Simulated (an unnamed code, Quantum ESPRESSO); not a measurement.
# 1T-SbSeI, 1 layer in an electric field, part 4 of 6

How does 1T-SbSeI, 1 layer respond to a gate-like field without added charge?

Quantum ESPRESSO 7.5; plane-wave DFT, PBEsol, GBRV ultrasoft pseudopotentials; geometry and cross-check by the unnamed code with PAW datasets.

So far. Step 6 (SCF with pw.x: field 0.1 V/Å): The dipole goes from -0.0019 to 0.0456 e Å, 0.4749 e Å per V/Å. Step 7 (Potential by pp.x): The slope in the vacuum is 0.100 eV/Å for an applied 0.10 V/Å, as it should be.

### Step 8. SCF with pw.x: field 0.2 V/Å

f2.in reads:

```
&control
  prefix = 'f2'
  outdir = './out'
  pseudo_dir = './pseudo'
  calculation = 'scf'
  tprnfor = .true.
  tefield = .true.
  dipfield = .true.
/
&system
  ibrav = 0
  nat = 3
  ntyp = 3
  ecutwfc = 40
  ecutrho = 200
  occupations = 'smearing'
  smearing = 'fd'
  degauss = 0.004
  edir = 3
  emaxpos = 0.97
  eopreg = 0.04
  eamp = 0.00388938
/
&electrons
  conv_thr = 1e-09
  mixing_beta = 0.4
  electron_maxstep = 120
  mixing_mode = 'plain'
  startingpot = 'file'
/
ATOMIC_SPECIES
  I   126.9045  i_pbesol_v1.uspp.F.UPF
  Sb  121.7600  sb_pbesol_v1.4.uspp.F.UPF
  Se  78.9710  se_pbesol_v1.uspp.F.UPF
CELL_PARAMETERS angstrom
  4.17109799147019 0.00000000000000 0.00000000000000
  -2.08554899573510 3.61227682228743 0.00000000000000
  0.00000000000000 0.00000000000000 19.99951535300000
ATOMIC_POSITIONS crystal
  I   0.666666666667 0.333333333333 0.408964072626
  Sb  0.000000000000 0.000000000000 0.514408974314
  Se  0.333333333333 0.666666666667 0.587877286860
K_POINTS automatic
  6 6 1 0 0 0
```

Run with:

```bash
$ cp -r out/f0.save out/f2.save
$ OMP_NUM_THREADS=1 mpirun -n 4 pw.x -nk 2 -in f2.in > f2.out
```

The program printed:

```text
[banner, memory and clock lines left out]
Program PWSCF v.7.5 starts
[...]
number of electrons       =        28.00
     number of Kohn-Sham states=           18
     kinetic-energy cutoff     =      40.0000  Ry
     charge density cutoff     =     200.0000  Ry
[...]
number of k points=    20  Fermi-Dirac smearing, width (Ry)=  0.0040
[...]
Dense  grid:    97149 G-vectors     FFT dimensions: (  36,  36, 180)
[...]
The initial density is read from file :
[...]
negative rho (up, down):  3.510E-04 0.000E+00
[...]
Starting wfcs are   17 randomized atomic wfcs +    1 random wfcs
[...]
negative rho (up, down):  3.474E-04 0.000E+00
[...]
estimated scf accuracy    <       0.07701523 Ry
[...]
negative rho (up, down):  3.579E-04 0.000E+00
[...]
estimated scf accuracy    <       1.52078911 Ry
[...]
negative rho (up, down):  3.550E-04 0.000E+00
[...]
estimated scf accuracy    <       0.00237246 Ry
[...]
negative rho (up, down):  3.541E-04 0.000E+00
[...]
estimated scf accuracy    <       0.00070716 Ry
[...]
negative rho (up, down):  3.540E-04 0.000E+00
[...]
estimated scf accuracy    <       0.00009901 Ry
[...]
negative rho (up, down):  3.534E-04 0.000E+00
[...]
estimated scf accuracy    <       0.00000101 Ry
[...]
negative rho (up, down):  3.531E-04 0.000E+00
[...]
estimated scf accuracy    <       0.00000028 Ry
[...]
negative rho (up, down):  3.528E-04 0.000E+00
[...]
estimated scf accuracy    <       0.00000005 Ry
[...]
negative rho (up, down):  3.526E-04 0.000E+00
[...]
estimated scf accuracy    <          9.1E-09 Ry
[...]
negative rho (up, down):  3.524E-04 0.000E+00
[...]
estimated scf accuracy    <          1.1E-09 Ry
[...]
negative rho (up, down):  3.522E-04 0.000E+00
[...]
Computed dipole along edir(3) :
        Dipole                0.1759 Ry au,          0.4472 Debye
        Dipole field          0.0011 Ry au,
        E field amplitude [Ha a.u.]:  3.8894E-03
        Potential amp.        0.2033 Ry
        Total length         36.2819 bohr
[...]
the Fermi energy is    -1.4320 ev
!    total energy              =    -293.09029782 Ry
     estimated scf accuracy    <          7.1E-11 Ry
     smearing contrib. (-TS)   =      -0.00000016 Ry
     internal energy E=F+TS    =    -293.09029765 Ry
[...]
one-electron contribution =    -771.51833687 Ry
     hartree contribution      =     390.71672308 Ry
     xc contribution           =    -120.71108396 Ry
     ewald contribution        =     208.42357734 Ry
     electric field correction =      -0.00117724 Ry
     convergence has been achieved in  11 iterations
     negative rho (up, down):  3.522E-04 0.000E+00
[...]
Total force =     0.013288     Total SCF correction =     0.000012
[...]
```

Numbers from this step:

```
free energy                          : -3987.6966 eV
Fermi energy                         : -1.432 eV
dipole along the normal              : 0.09310 e·Å
valence top, on the run's zero       : -2.113 eV
conduction bottom, on the run's zero : -0.8636 eV
gap by band count                    : 1.249 eV
```

The dipole goes from -0.0019 to 0.0931 e Å, 0.4752 e Å per V/Å.

### Step 9. Electrostatic potential

f2.pot.in reads:

```
&inputpp
  prefix = 'f2'
  outdir = './out'
  filplot = 'f2.pot.dat'
  plot_num = 11
/
```

Run with:

```bash
$ OMP_NUM_THREADS=1 mpirun -n 4 pp.x -in f2.pot.in > f2.pot.out
```

Read from the output:

| Property | Result |
| --- | --- |
| slope of the potential above | 0.2000 eV/Å |
| upper vacuum line continued to the top atoms, over the valence top | 5.576 eV |
| slope of the potential below | 0.2000 eV/Å |
| lower vacuum line continued to the bottom atoms, over the valence top | 5.978 eV |

The slope in the vacuum is 0.200 eV/Å for an applied 0.20 V/Å, as it should be.

### Step 10. Bands along a path: field 0.2 V/Å

f2.bands.in reads:

```
&control
  prefix = 'f2.bands'
  outdir = './out'
  pseudo_dir = './pseudo'
  calculation = 'bands'
  tefield = .true.
  dipfield = .true.
/
&system
  ibrav = 0
  nat = 3
  ntyp = 3
  ecutwfc = 40
  ecutrho = 200
  occupations = 'smearing'
  smearing = 'fd'
  degauss = 0.004
  edir = 3
  emaxpos = 0.97
  eopreg = 0.04
  eamp = 0.00388938
  nbnd = 20
/
&electrons
  conv_thr = 1e-07
  mixing_beta = 0.4
  electron_maxstep = 120
  mixing_mode = 'local-TF'
/
ATOMIC_SPECIES
  I   126.9045  i_pbesol_v1.uspp.F.UPF
  Sb  121.7600  sb_pbesol_v1.4.uspp.F.UPF
  Se  78.9710  se_pbesol_v1.uspp.F.UPF
CELL_PARAMETERS angstrom
  4.17109799147019 0.00000000000000 0.00000000000000
  -2.08554899573510 3.61227682228743 0.00000000000000
  0.00000000000000 0.00000000000000 19.99951535300000
ATOMIC_POSITIONS crystal
  I   0.666666666667 0.333333333333 0.408964072626
  Sb  0.000000000000 0.000000000000 0.514408974314
  Se  0.333333333333 0.666666666667 0.587877286860
K_POINTS crystal_b
4
  0.0000000000 0.0000000000 0.0000000000 14
  0.5000000000 0.0000000000 0.0000000000 14
  0.3333333333 0.3333333333 0.0000000000 14
  0.0000000000 0.0000000000 0.0000000000 1
```

Run with:

```bash
$ cp -r out/f2.save out/f2.bands.save
$ cp out/f2.xml out/f2.bands.xml
$ OMP_NUM_THREADS=1 mpirun -n 4 pw.x -nk 4 -in f2.bands.in > f2.bands.out
```

The program printed:

```text
[banner, memory and clock lines left out]
Program PWSCF v.7.5 starts
[citation notice left out]

[...]
bravais-lattice index     =            0
     lattice parameter (alat)  =       7.8822  a.u.
     unit-cell volume          =    2033.5155 (a.u.)^3
     number of atoms/cell      =            3
     number of atomic types    =            3
     number of electrons       =        28.00
     number of Kohn-Sham states=           20
     kinetic-energy cutoff     =      40.0000  Ry
     charge density cutoff     =     200.0000  Ry
     Exchange-correlation= SLA  PW   PSX  PSC
                           (   1   4  10   8   0   0   0)

[...]
PseudoPot. # 1 for I  read from file:
     ./pseudo/i_pbesol_v1.uspp.F.UPF
     Pseudo is Ultrasoft + core correction, Zval =  7.0
     Generated by new atomic code, or converted to UPF format
     Using radial grid of  893 points,  6 beta functions with:
                l(1) =   0
                l(2) =   0
                l(3) =   1
                l(4) =   1
                l(5) =   2
                l(6) =   2
     Q(r) pseudized with  8 coefficients,  rinner =    1.500   1.500   1.500
                                                       1.500   1.500

     PseudoPot. # 2 for Sb read from file:
     ./pseudo/sb_pbesol_v1.4.uspp.F.UPF
     Pseudo is Ultrasoft + core correction, Zval = 15.0
     Generated by new atomic code, or converted to UPF format
     Using radial grid of  891 points,  6 beta functions with:
                l(1) =   0
                l(2) =   0
                l(3) =   1
                l(4) =   1
                l(5) =   2
                l(6) =   2
     Q(r) pseudized with  8 coefficients,  rinner =    1.350   1.350   1.350
                                                       1.350   1.350

     PseudoPot. # 3 for Se read from file:
     ./pseudo/se_pbesol_v1.uspp.F.UPF
     Pseudo is Ultrasoft + core correction, Zval =  6.0
     Generated by new atomic code, or converted to UPF format
     Using radial grid of  877 points,  6 beta functions with:
                l(1) =   0
                l(2) =   0
                l(3) =   1
                l(4) =   1
                l(5) =   2
                l(6) =   2
     Q(r) pseudized with  8 coefficients,  rinner =    1.300   1.300   1.300
                                                       1.300   1.300

     atomic species   valence    mass     pseudopotential
     I                 7.00   126.90450     I ( 1.00)
     Sb               15.00   121.76000     Sb( 1.00)
     Se                6.00    78.97100     Se( 1.00)

     No symmetry found

[...]
number of k points=    43  Fermi-Dirac smearing, width (Ry)=  0.0040
[...]
Dense  grid:    97149 G-vectors     FFT dimensions: (  36,  36, 180)

     Smooth grid:    69381 G-vectors     FFT dimensions: (  32,  32, 160)

     Check: negative core charge=   -0.000001

     The potential is recalculated from file :
     ./out/f2.bands.save/charge-density

     negative rho (up, down):  3.522E-04 0.000E+00

     Adding external electric field

     Computed dipole along edir(3) :
        Dipole                0.1759 Ry au,          0.4472 Debye
        Dipole field          0.0011 Ry au,

        E field amplitude [Ha a.u.]:  3.8894E-03
        Potential amp.        0.2033 Ry
        Total length         36.2819 bohr

     Starting wfcs are   17 randomized atomic wfcs +    3 random wfcs

     Band Structure Calculation
     Davidson diagonalization with overlap

     ethr =  3.57E-10,  avg # of iterations = 55.9

     End of band structure calculation

          k = 0.0000 0.0000 0.0000 (  8627 PWs)   bands (ev):

   -31.0704 -31.0689 -31.0689 -31.0652 -31.0652 -15.3273 -14.2617  -9.6974
    -4.1188  -3.6599  -3.6599  -2.8324  -2.8324  -2.6336  -0.8636  -0.0150
    -0.0150   2.4286   3.3815   3.6031

          k = 0.0357 0.0206 0.0000 (  8635 PWs)   bands (ev):

   -31.0703 -31.0689 -31.0688 -31.0653 -31.0653 -15.3178 -14.2567  -9.7054
    -4.1656  -3.7111  -3.6875  -2.9039  -2.8301  -2.5535  -0.8055  -0.0189
     0.0067   2.4449   3.4008   3.6189

[...]
```

Numbers from this step:

- valence top, on the run's zero: -2.070 eV
- gap by band count: 1.207 eV

Band numbers count within the set of bands kept for display. Electronic bands along the path, in eV, zero at the highest filled level of the SCF mesh; v1 is the highest filled band, c1 the lowest empty one:

```
  point     v4     v3     v2     v1    c1    c2    c3    c4
      Γ  -1.55  -0.72  -0.72  -0.52  1.25  2.10  2.10  4.54
halfway  -2.31  -1.48  -0.84  -0.27  1.83  2.78  3.07  5.20
      M  -2.81  -1.57  -1.06  -0.93  1.97  3.15  3.33  4.82
halfway  -2.88  -1.53  -1.49  -0.50  2.63  2.99  3.36  5.52
      K  -3.44  -1.57  -1.51  -0.44  3.00  3.02  3.55  7.07
halfway  -2.09  -1.61  -1.15  -0.06  2.16  2.83  3.04  5.45
      Γ  -1.55  -0.72  -0.72  -0.52  1.25  2.10  2.10  4.54
```

Upper empty bands that drop with the field can be states of the vacuum, held by the sawtooth; they depend on the cell's width.

Along this path the valence top lies between K and Γ and the conduction bottom at Γ.

### Step 11. Ground state: field -0.2 V/Å

f3.in is the input of step 8 with these lines changed:

```diff
@@ -1,3 +1,3 @@
 &control
-  prefix = 'f2'
+  prefix = 'f3'
   outdir = './out'
@@ -21,3 +21,3 @@
   eopreg = 0.04
-  eamp = 0.00388938
+  eamp = -0.00388938
 /
```

Run with:

```bash
$ cp -r out/f0.save out/f3.save
$ OMP_NUM_THREADS=1 mpirun -n 4 pw.x -nk 2 -in f3.in > f3.out
```

The program printed:

```text
[banner, memory and clock lines left out]
Program PWSCF v.7.5 starts
[...]
number of electrons       =        28.00
     number of Kohn-Sham states=           18
     kinetic-energy cutoff     =      40.0000  Ry
     charge density cutoff     =     200.0000  Ry
[...]
number of k points=    20  Fermi-Dirac smearing, width (Ry)=  0.0040
[...]
Dense  grid:    97149 G-vectors     FFT dimensions: (  36,  36, 180)
[...]
The initial density is read from file :
[...]
negative rho (up, down):  3.510E-04 0.000E+00
[...]
Starting wfcs are   17 randomized atomic wfcs +    1 random wfcs
[...]
negative rho (up, down):  3.495E-04 0.000E+00
[...]
estimated scf accuracy    <       0.08752718 Ry
[...]
negative rho (up, down):  3.368E-04 0.000E+00
[...]
estimated scf accuracy    <       1.20349390 Ry
[...]
negative rho (up, down):  3.410E-04 0.000E+00
[...]
estimated scf accuracy    <       0.00387495 Ry
[...]
negative rho (up, down):  3.437E-04 0.000E+00
[...]
estimated scf accuracy    <       0.00051524 Ry
[...]
negative rho (up, down):  3.455E-04 0.000E+00
[...]
estimated scf accuracy    <       0.00005413 Ry
[...]
negative rho (up, down):  3.465E-04 0.000E+00
[...]
estimated scf accuracy    <       0.00000201 Ry
[...]
negative rho (up, down):  3.471E-04 0.000E+00
[...]
estimated scf accuracy    <       0.00000024 Ry
[...]
negative rho (up, down):  3.474E-04 0.000E+00
[...]
estimated scf accuracy    <       0.00000001 Ry
[...]
negative rho (up, down):  3.476E-04 0.000E+00
[...]
estimated scf accuracy    <       0.00000001 Ry
[...]
negative rho (up, down):  3.478E-04 0.000E+00
[...]
Computed dipole along edir(3) :
        Dipole               -0.1834 Ry au,         -0.4662 Debye
        Dipole field         -0.0011 Ry au,
        E field amplitude [Ha a.u.]: -3.8894E-03
        Potential amp.       -0.2000 Ry
        Total length         36.2819 bohr
[...]
the Fermi energy is    -1.4634 ev
!    total energy              =    -293.09035527 Ry
     estimated scf accuracy    <          3.7E-10 Ry
     smearing contrib. (-TS)   =      -0.00000013 Ry
     internal energy E=F+TS    =    -293.09035514 Ry
[...]
one-electron contribution =    -771.60702125 Ry
     hartree contribution      =     390.80479732 Ry
     xc contribution           =    -120.71048978 Ry
     ewald contribution        =     208.42357734 Ry
     electric field correction =      -0.00121877 Ry
     convergence has been achieved in  10 iterations
     negative rho (up, down):  3.478E-04 0.000E+00
[...]
Total force =     0.014460     Total SCF correction =     0.000081
[...]
```

This step gave:

* free energy: -3987.6974 eV
* Fermi energy: -1.463 eV
* dipole along the normal: -0.09706 e·Å
* valence top, on the run's zero: -2.161 eV
* conduction bottom, on the run's zero: -0.8810 eV
* gap by band count: 1.280 eV

The dipole goes from -0.0019 to -0.0971 e Å, 0.4756 e Å per V/Å.

### Step 12. Potential by pp.x

f3.pot.in reads:

```
&inputpp
  prefix = 'f3'
  outdir = './out'
  filplot = 'f3.pot.dat'
  plot_num = 11
/
```

Run with:

```bash
$ OMP_NUM_THREADS=1 mpirun -n 4 pp.x -in f3.pot.in > f3.pot.out
```

Numbers from this step:

```
slope of the potential above                                          : -0.2000 eV/Å
upper vacuum line continued to the top atoms, over the valence top    : 5.995 eV
slope of the potential below                                          : -0.2000 eV/Å
lower vacuum line continued to the bottom atoms, over the valence top : 5.545 eV
```

The slope in the vacuum is -0.200 eV/Å for an applied -0.20 V/Å, as it should be.

Each curve counts from the valence top of its own run.

The runs together. Table of potential energy by z:

```csv
z (Å),potential at 0 V/Å (eV),potential at 0.1 V/Å (eV),potential at 0.2 V/Å (eV),potential at -0.2 V/Å (eV)
0,5.77,5.41,5.06,6.47
1,5.76,5.15,4.54,6.98
2,5.76,5.25,4.74,6.78
3,5.76,5.35,4.94,6.58
4,5.76,5.45,5.14,6.38
5,5.76,5.55,5.34,6.18
6,5.68,5.57,5.46,5.91
7,4.23,4.19,4.15,4.30
8,-9.85,-9.86,-9.87,-9.83
9,-0.775,-0.782,-0.789,-0.761
10,-7.71,-7.71,-7.72,-7.70
11,-4.73,-4.74,-4.74,-4.73
12,-6.46,-6.45,-6.45,-6.47
13,4.90,4.94,4.98,4.82
14,5.74,5.86,5.98,5.49
15,5.78,6.00,6.22,5.34
16,5.78,6.10,6.42,5.15
17,5.78,6.20,6.62,4.95
18,5.78,6.30,6.82,4.75
19,5.78,6.40,7.02,4.55
```

### Step 13. Band structure: field -0.2 V/Å

f3.bands.in is the input of step 10 with these lines changed:

```diff
@@ -1,3 +1,3 @@
 &control
-  prefix = 'f2.bands'
+  prefix = 'f3.bands'
   outdir = './out'
@@ -20,3 +20,3 @@
   eopreg = 0.04
-  eamp = 0.00388938
+  eamp = -0.00388938
   nbnd = 20
```

Run with:

```bash
$ cp -r out/f3.save out/f3.bands.save
$ cp out/f3.xml out/f3.bands.xml
$ OMP_NUM_THREADS=1 mpirun -n 4 pw.x -nk 4 -in f3.bands.in > f3.bands.out
```

The program printed:

```text
[banner, memory and clock lines left out]
Program PWSCF v.7.5 starts
[citation notice left out]

[...]
bravais-lattice index     =            0
     lattice parameter (alat)  =       7.8822  a.u.
     unit-cell volume          =    2033.5155 (a.u.)^3
     number of atoms/cell      =            3
     number of atomic types    =            3
     number of electrons       =        28.00
     number of Kohn-Sham states=           20
     kinetic-energy cutoff     =      40.0000  Ry
     charge density cutoff     =     200.0000  Ry
     Exchange-correlation= SLA  PW   PSX  PSC
                           (   1   4  10   8   0   0   0)

[...]
PseudoPot. # 1 for I  read from file:
     ./pseudo/i_pbesol_v1.uspp.F.UPF
     Pseudo is Ultrasoft + core correction, Zval =  7.0
     Generated by new atomic code, or converted to UPF format
     Using radial grid of  893 points,  6 beta functions with:
                l(1) =   0
                l(2) =   0
                l(3) =   1
                l(4) =   1
                l(5) =   2
                l(6) =   2
     Q(r) pseudized with  8 coefficients,  rinner =    1.500   1.500   1.500
                                                       1.500   1.500

     PseudoPot. # 2 for Sb read from file:
     ./pseudo/sb_pbesol_v1.4.uspp.F.UPF
     Pseudo is Ultrasoft + core correction, Zval = 15.0
     Generated by new atomic code, or converted to UPF format
     Using radial grid of  891 points,  6 beta functions with:
                l(1) =   0
                l(2) =   0
                l(3) =   1
                l(4) =   1
                l(5) =   2
                l(6) =   2
     Q(r) pseudized with  8 coefficients,  rinner =    1.350   1.350   1.350
                                                       1.350   1.350

     PseudoPot. # 3 for Se read from file:
     ./pseudo/se_pbesol_v1.uspp.F.UPF
     Pseudo is Ultrasoft + core correction, Zval =  6.0
     Generated by new atomic code, or converted to UPF format
     Using radial grid of  877 points,  6 beta functions with:
                l(1) =   0
                l(2) =   0
                l(3) =   1
                l(4) =   1
                l(5) =   2
                l(6) =   2
     Q(r) pseudized with  8 coefficients,  rinner =    1.300   1.300   1.300
                                                       1.300   1.300

     atomic species   valence    mass     pseudopotential
     I                 7.00   126.90450     I ( 1.00)
     Sb               15.00   121.76000     Sb( 1.00)
     Se                6.00    78.97100     Se( 1.00)

     No symmetry found

[...]
number of k points=    43  Fermi-Dirac smearing, width (Ry)=  0.0040
[...]
Dense  grid:    97149 G-vectors     FFT dimensions: (  36,  36, 180)

     Smooth grid:    69381 G-vectors     FFT dimensions: (  32,  32, 160)

     Check: negative core charge=   -0.000001

     The potential is recalculated from file :
     ./out/f3.bands.save/charge-density

     negative rho (up, down):  3.478E-04 0.000E+00

     Adding external electric field

     Computed dipole along edir(3) :
        Dipole               -0.1834 Ry au,         -0.4662 Debye
        Dipole field         -0.0011 Ry au,

        E field amplitude [Ha a.u.]: -3.8894E-03
        Potential amp.       -0.2000 Ry
        Total length         36.2819 bohr

     Starting wfcs are   17 randomized atomic wfcs +    3 random wfcs

     Band Structure Calculation
     Davidson diagonalization with overlap

     ethr =  3.57E-10,  avg # of iterations = 55.9

     End of band structure calculation

          k = 0.0000 0.0000 0.0000 (  8627 PWs)   bands (ev):

   -31.1150 -31.1141 -31.1141 -31.1098 -31.1098 -15.3698 -14.2773  -9.7390
    -4.1145  -3.7098  -3.7098  -2.8417  -2.8417  -2.7244  -0.8812  -0.0564
    -0.0564   2.4861   3.4513   3.5107

          k = 0.0357 0.0206 0.0000 (  8635 PWs)   bands (ev):

   -31.1149 -31.1141 -31.1140 -31.1099 -31.1098 -15.3603 -14.2723  -9.7470
    -4.1635  -3.7640  -3.7369  -2.9146  -2.8398  -2.6367  -0.8250  -0.0593
    -0.0348   2.5024   3.4779   3.5186

[...]
```

Read from the output:

* valence top, on the run's zero: -2.118 eV
* conduction bottom, on the run's zero: -0.8812 eV
* gap by band count: 1.237 eV

Band numbers count within the set of bands kept for display. The electronic bands at the labelled points (eV, zero at the highest filled level of the SCF mesh; v1 is the highest filled band, c1 the lowest empty one):

```csv
point,v4,v3,v2,v1,c1,c2,c3,c4
Γ,-1.55,-0.68,-0.68,-0.56,1.28,2.10,2.10,4.65
halfway,-2.31,-1.47,-0.81,-0.26,1.84,2.79,3.08,5.24
M,-2.80,-1.54,-1.03,-0.93,1.99,3.15,3.33,4.84
halfway,-2.87,-1.49,-1.47,-0.48,2.63,3.00,3.36,5.53
K,-3.42,-1.53,-1.50,-0.42,3.00,3.03,3.56,7.01
halfway,-2.09,-1.57,-1.12,-0.05,2.16,2.85,3.04,5.49
Γ,-1.55,-0.68,-0.68,-0.56,1.28,2.10,2.10,4.65
```

Upper empty bands that drop with the field can be states of the vacuum, held by the sawtooth; they depend on the cell's width.

Along this path the valence top lies between K and Γ and the conduction bottom at Γ.

(Continued in part 5 of 6.)

[Logs are printed without paths, hosts, clocks, repeated set-up lines and the standing remarks that a program may print on its own settings, such as how far it seeks lower states.]

[Hosts, paths, dates, database ids (printed as entryN), source tags and the programs' standing remarks are cut or masked in the printed files.]

[Maps of the electrostatic potential energy from the unnamed code leave out the sawtooth potential of an applied field or a dipole correction, so their vacuum need not be flat; planar profiles and work functions include it.]
